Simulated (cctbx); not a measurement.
**Diagnosing a refinement**

Cell a = 8.6570 Å, b = 8.6570 Å, c = 8.4370 Å, α = 90.00°, β = 90.00°, γ = 120.00°; space group P6_3/mmc (no. 194).

Simulated single-crystal data (cctbx): Mo Kα, λ = 0.71073 Å, to d = 0.7 Å, 70 % of the full sphere, strongest reflection 70000 counts, noise from counting, a 6 % proportional error and a noise floor of 15 counts (s.d.); no absorption.

An anisotropic refinement with weights 1/σ² prints:

```text
Rint 0.046, 353 unique reflections to 0.70 A
cycle     R1     wR2    GooF  max shift (A)
   1  0.0887  0.2713  12.567   0.00225
   2  0.0959  0.2568  11.899   0.00002
final R1 0.0959 wR2 0.2568 GooF 11.899  parameters 16  data/parameter 22.1
atom        x        y        z      Ueq    occ   su(xyz)  su(Uiso or U11)
Hf1    0.54235  0.45765  0.25000   0.0025  1.000  0.00013  0.0009
Hf2    0.80583  0.19417  0.55100   0.0042  1.000  0.00016  0.0008
Te1    0.33333  0.66667  0.25000   0.0027  1.000  0.00000  0.0015
Ti1    0.88891  0.11109  0.25000   0.0080  1.000  0.00073  0.0033
difference map: max 98.38 min -3.86 rms 2.68
Q1    0.0000  0.0000  0.0000    2   98.38  2.69 A from Ti1
Q2    0.1970  0.3940  0.0479   12   24.68  0.05 A from Hf2
Q3    0.0817  0.5408  0.7500    6   24.65  0.02 A from Hf1
Q4    0.3333  0.6667  0.2500    2   14.27  0.00 A from Te1
Q5    0.1072  0.2144  0.7500    6    4.93  0.06 A from Ti1
Q6    0.0395  0.0789  0.6018   12    3.59  1.65 A from Ti1
```

**Question.** Can this result stand? If not, what is the likely fault?

Mend it. The fault: an atom left out, Ti at (0, 0, 1/2). Against the right model at the same level, R1 goes from 0.0090 to 0.0959 and GooF from 0.98 to 11.90, U of Hf1 shrinks from 0.0058 to 0.0025 Å², U of Hf2 shrinks from 0.0078 to 0.0042 Å² and the top difference peak, 98.4 e/Å³, lies 2.69 Å from Ti1. Q1 is the missing atom. With scattering power missing, scale and phases suffer, so peaks may also grow on the heavy atoms.

The compound is Hf9Ti4Te. The right model at the same level gives:

```text
Rint 0.046, 353 unique reflections to 0.70 A
cycle     R1     wR2    GooF  max shift (A)
   1  0.0091  0.0213   0.989   0.00016
   2  0.0090  0.0210   0.976   0.00000
final R1 0.0090 wR2 0.0210 GooF 0.976  parameters 18  data/parameter 19.6
atom        x        y        z      Ueq    occ   su(xyz)  su(Uiso or U11)
Hf1    0.54232  0.45768  0.25000   0.0058  1.000  0.00001  0.0001
Hf2    0.80571  0.19429  0.55091   0.0078  1.000  0.00001  0.0001
Te1    0.33333  0.66667  0.25000   0.0065  1.000  0.00000  0.0001
Ti1    0.00000  0.00000  0.50000   0.0100  1.000  0.00000  0.0003
Ti2    0.88907  0.11093  0.25000   0.0114  1.000  0.00006  0.0002
difference map: max 1.10 min -0.84 rms 0.24
Q1    0.2174  0.4347  0.7500    6    1.18  1.60 A from Ti2
Q2    0.3333  0.6667  0.2500    2    0.95  0.00 A from Te1
Q3    0.3333  0.6667  0.5204    4    0.94  2.17 A from Hf2
Q4    0.0917  0.4995  0.2500   12    0.87  1.38 A from Hf1
Q5    0.0959  0.3983  0.1727   24    0.80  1.36 A from Hf2
Q6    0.2478  0.6239  0.0944   12    0.79  1.46 A from Te1
```

The model was made for the exercise: a known structure type with other elements put in, its volume estimated, not relaxed; displacement parameters are assumed.

Measured cost of the runs behind these results (cctbx, Hf9Ti4Te), all on 1 thread of Arm Neoverse V2, shared host:

| run | wall time |
| --- | --- |
| refinement | 0.35 s |
| refinement (altered settings) | 0.38 s |

[Middle refinement cycles are left out of these outputs.]

[Logs are printed without paths, hosts, clocks, repeated set-up lines and the standing remarks that a program may print on its own settings, such as how far it seeks lower states.]
